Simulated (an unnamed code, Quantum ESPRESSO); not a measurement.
# Strain gauge factor of the least direct gap in a 1T-PtS₂ monolayer, with three extrapolations to 3 % biaxial strain

A 1T-PtS₂ sheet on a flexible support changes its optical absorption when the support is stretched. To use it as a strain gauge, one needs the shift of the direct gap per per cent of strain, and a law that can be trusted a little beyond the strains already examined. Here the gap is computed at four equally spaced biaxial strains, with the heights of the atoms held, and a fifth run at larger strain is withheld as a test.

| quantity | symbol | value | unit | origin |
| --- | --- | --- | --- | --- |
| strain of the withheld run | $\epsilon^*$ | 3 | % | setting of the series |
| gap at −3 % (first fitted row) | $E_a$ | 2.098 | eV | computed [1] |
| gap at 1.5 % (last fitted row) | $E_b$ | 1.811 | eV | computed [1] |

[1] Computed: Quantum ESPRESSO 7.5, plane-wave DFT, PBE, GBRV ultrasoft pseudopotentials.

In the next table $u=\epsilon-\bar\epsilon$ and $w=E_g-\bar E$ are the strain and the gap measured from their means.

Fitted rows; u = ε less its mean, w = E_g less its mean; the sums of the last two columns are S_xx and S_xy (computed: Quantum ESPRESSO 7.5, plane-wave DFT, PBE, GBRV ultrasoft pseudopotentials):

| row | ε (%) | E_g (eV) | u | w | u² | u·w |
| --- | --- | --- | --- | --- | --- | --- |
| 1 | −3.0 | 2.098 | −2.25 | 0.1410 | 5.062 | −0.31725 |
| 2 | −1.5 | 2.008 | −0.75 | 0.0510 | 0.562 | −0.03825 |
| 3 | 0.0 | 1.911 | 0.75 | −0.0460 | 0.562 | −0.03450 |
| 4 | 1.5 | 1.811 | 2.25 | −0.1460 | 5.062 | −0.32850 |
| sum | −3.0 | 7.828 |  |  | 11.248 | −0.71850 |
| mean | −0.75 | 1.9570 |  |  |  |  |

## Student's solution (contains an error)

> Each band edge moves in proportion to the strain, so $E_g=E_0+D\epsilon$. The least-squares slope is the sum of products over the sum of squares. The table lists centred columns, so I put the means back to get the sums of the real strains and gaps:
>
> $$D=\frac{S_{xy}+n\bar\epsilon\bar E}{S_{xx}+n\bar\epsilon^2}=\frac{-0.71850+4\times(-0.75)\times1.9570}{11.248+4\times(-0.75)^2}=-0.488\ \text{eV per \%}$$
>
> The gauge factor is $-488$ meV per %.

## Tutor: a slope set by the size of the gap

The rows themselves contradict this slope. Between the first and last of them the gap falls by 0.287 eV over 4.5 % of strain, or roughly 0.06 eV per %. The student's slope would remove more than 2 eV over the same range, which is more than the whole gap.

The error lies in putting the means back. Minimising $\sum(E_i-D\epsilon_i)^2$ gives $D=\sum\epsilon_iE_i/\sum\epsilon_i^2$, the student's formula. It belongs to a line forced through the origin, with zero gap at zero strain.

A second test needs no data. Adding a constant $C$ to every gap must leave the slope alone, yet this formula changes by $Cn\bar\epsilon/\sum\epsilon_i^2$. Only for strains placed evenly about zero, with $\bar\epsilon=0$, would it have given the right slope.

## Deformation potentials and the fitted line

Expand the two band edges that form the direct gap to first order in strain:

$$E_c=E_c^0+D_c\epsilon,\qquad E_v=E_v^0+D_v\epsilon .$$

Their difference is $E_g=E_0+D\epsilon$, with $D=D_c-D_v$. The approximation is the neglect of all higher terms.

Both constants are free, so minimise $Q=\sum(E_i-E_0-D\epsilon_i)^2$. Setting $\partial Q/\partial E_0=0$ gives

$$\sum E_i=nE_0+D\sum\epsilon_i\quad\Rightarrow\quad E_0=\bar E-D\bar\epsilon ,$$

so the line passes through the means. With this inserted, $Q=\sum(w_i-Du_i)^2$, and

$$\frac{dQ}{dD}=-2\sum u_i(w_i-Du_i)=0\quad\Rightarrow\quad D=\frac{\sum u_iw_i}{\sum u_i^2}=\frac{S_{xy}}{S_{xx}} .$$

The numbers are

$$D=\frac{-0.71850}{11.248}=-0.0639\ \text{eV per \%},$$

$$E_0=1.9570-(-0.0639)\times(-0.75)=1.9091\ \text{eV}.$$

Multiplying the slope by 1000 meV per eV gives the gauge factor, $D=-63.9$ meV per %. Multiplying it by 100 gives $D_1=-6.39$ eV per unit strain.

At the withheld strain the line predicts

$$E^*_{\rm lin}=1.9091+(-0.0639)\times3.000=1.717\ \text{eV}.$$

## Curvature in the residuals

Residuals of the line, E_g less (intercept + slope × ε) (arithmetic):

| ε | E_g | line | residual |
| --- | --- | --- | --- |
| −3.0 | 2.098 | 2.1008 | −0.0028 |
| −1.5 | 2.008 | 2.0050 | 0.0030 |
| 0.0 | 1.911 | 1.9091 | 0.0019 |
| 1.5 | 1.811 | 1.8133 | −0.0023 |

Both end rows lie below the line and both middle rows above it. This is the mark of a downward curvature that the line leaves out.

The scatter $s$ is found by squaring the four residuals, adding them, dividing by $n-2=2$ because two constants were fitted, and taking the root. The result is $s=0.0036$ eV.

For independent errors of variance $s^2$, the mean gap has variance $s^2/n$. The slope $D=\sum u_iE_i/S_{xx}$ has variance $s^2/S_{xx}$, and the two are uncorrelated because $\sum u_i=0$. A new row adds its own $s^2$, so

$$\sigma_{\rm pred}=s\sqrt{1+\frac1n+\frac{(\epsilon^*-\bar\epsilon)^2}{S_{xx}}}=0.0036\sqrt{1+\frac14+\frac{3.750^2}{11.248}}=0.0057\ \text{eV}.$$

Computed rows scatter through misfit and rounding, not chance, so this is a guide without a confidence level.

## The power law and the sign of its curvature

Hopping integrals and bonding–antibonding splittings fall as powers of the bond length. If the whole gap is taken to follow one such power of the lattice constant, then, with $\epsilon$ now a fraction,

$$E_g=E_0(1+\epsilon)^{-p},\qquad \ln E_g=\ln E_0-p\ln(1+\epsilon).$$

Subtracting this equation for the first fitted row from that for the last gives

$$p=-\frac{\ln(1.811/2.098)}{\ln(1.015/0.970)}=3.24 .$$

Starting from the last row,

$$E^*_{\rm pow}=1.811\left(\frac{1.030}{1.015}\right)^{-3.24}=1.727\ \text{eV}.$$

The first two derivatives at $\epsilon=0$ are $-pE_0$ and $p(p+1)E_0$, hence

$$E_g\approx E_0\left[1-p\epsilon+\tfrac12p(p+1)\epsilon^2\right].$$

A gap that falls with strain has $p>0$, and the law must then curve upwards. The fitted rows curve downwards, so the law fails here before the withheld run is consulted. A gap is a difference of two energies, and such a difference need not follow a single power even where each term does.

## The parabola

For $E_g=A+B\epsilon+C\epsilon^2$ and equal steps $h$, the second difference is

$$E_g(\epsilon+h)-2E_g(\epsilon)+E_g(\epsilon-h)=2Ch^2 ,$$

the same everywhere. The mean of the two available second differences is half the change from the first step to the last:

$$\bar\delta^2=\frac{(1.811-1.911)-(2.008-2.098)}{2}=-0.0050\ \text{eV}.$$

The next row is the last row plus the last step plus this constant:

$$E^*_{\rm par}=1.811+(1.811-1.911)+(-0.0050)=1.706\ \text{eV}.$$

## The withheld strain

| step | symbol | value | unit |
| --- | --- | --- | --- |
| slope of the gap | $D$ | −0.0639 | eV per % |
| gap at zero strain on the line | $E_0$ | 1.9091 | eV |
| scatter about the line | $s$ | 0.0036 | eV |
| gauge factor of the gap | $D$ | −63.9 | meV per % |
| the same per unit strain | $D_1$ | −6.39 | eV |
| predicted gap, straight line | $E^*_{\rm lin}$ | 1.717 | eV |
| standard error of a prediction at the withheld row | $\sigma_{\rm pred}$ | 0.0057 | eV |
| exponent of the power law through the first and last fitted rows | $p$ | 3.24 | – |
| predicted gap, power law | $E^*_{\rm pow}$ | 1.727 | eV |
| mean second difference of the four rows | $\bar\delta^2$ | −0.0050 | eV |
| predicted gap, parabola: last row plus last step plus the second difference | $E^*_{\rm par}$ | 1.706 | eV |

| quantity | model | reference value | unit | model less reference |
| --- | --- | --- | --- | --- |
| least direct gap on the mesh at 3 %, parabola | 1.706 | 1.709 (a) | eV | −0.0030 |
| least direct gap on the mesh at 3 %, straight line | 1.717 | 1.709 (a) | eV | +0.0080 |
| least direct gap on the mesh there, power law | 1.727 | 1.709 (a) | eV | +0.018 |

(a) Full calculation of the withheld strain, by Quantum ESPRESSO 7.5, plane-wave DFT, PBE, GBRV ultrasoft pseudopotentials.

The reference is a full PBE calculation with the same settings and the same held heights. It therefore tests the extrapolation, not the PBE gap.

The parabola comes closest, 0.0030 eV too low. It takes the second difference as constant, but the full calculation shows the downward bend weakening as the strain grows. With the reference added as the next row, the last second difference is only about −0.002 eV. The parabola carries on with the mean of the fitted rows, −0.0050 eV, and so bends too much.

The straight line lies 0.0080 eV too high, between one and two of its standard errors. The missing curvature has the right sign to account for this and is large enough: allowing for it through the parabola lowers the prediction by 0.011 eV, slightly more than is needed. The power law is too high by more than twice as much as the line, because it bends the wrong way.

## Which gap a strain gauge reads

Band edges from the vacuum level in the fitted rows, and both gaps (computed: Quantum ESPRESSO 7.5, plane-wave DFT, PBE, GBRV ultrasoft pseudopotentials):

| ε (%) | valence top (eV) | conduction bottom (eV) | fundamental gap (eV) | least direct gap (eV) |
| --- | --- | --- | --- | --- |
| −3 | −6.319 | −4.393 | 1.926 | 2.098 |
| −1.5 | −6.343 | −4.491 | 1.853 | 2.008 |
| 0 | −6.358 | −4.589 | 1.769 | 1.911 |
| 1.5 | −6.372 | −4.686 | 1.685 | 1.811 |

The fundamental gap is indirect at all four strains. It falls by about 0.24 eV over the fitted range, against 0.29 eV for the direct gap, so a device that reads the weak indirect onset has a gauge factor of smaller size, roughly $-54$ meV per %. Measured from the vacuum level, the conduction edge drops by about 0.29 eV and the valence edge by only about 0.05 eV. The response of the fundamental gap is therefore mainly that of the conduction edge.

For a real sheet, the held heights matter: its thickness changes under strain, and the gauge factor changes with it. PBE also understates the gap. A constant error would leave $D$ untouched, while an error proportional to the gap would change $D$ by the same fraction.

## The input that limits the accuracy

Within this series the limiting input is the gap of the last fitted row, $E_b$. An error of 1 meV there moves the prediction at 3 % by about 1 meV on the line, 1.3 meV on the power law and 2.5 meV on the parabola, where this gap enters through the last row, the last step and half the change of step.

The gauge factor is less sensitive. Its derivative with respect to $E_b$ is $u_4/S_{xx}$, about 0.2 per %, so the same error changes it by only 0.2 meV per %. The choice of strain range matters more: the first interval alone gives about $-60$ meV per % and the last about $-67$. The fitted $-63.9$ meV per % is an average over the range from $-3$ to 1.5 %.

Wall times in the study that this comes from, which may hold more runs than are used here (PBE, PtS2, k-mesh 12×12×1), on shared hosts:

| program | run | atoms | cutoff | hardware | wall time |
| --- | --- | --- | --- | --- | --- |
| unnamed code | cell relaxation | 3 | 420 eV | 2 threads of Arm Neoverse V1 | 13 s |
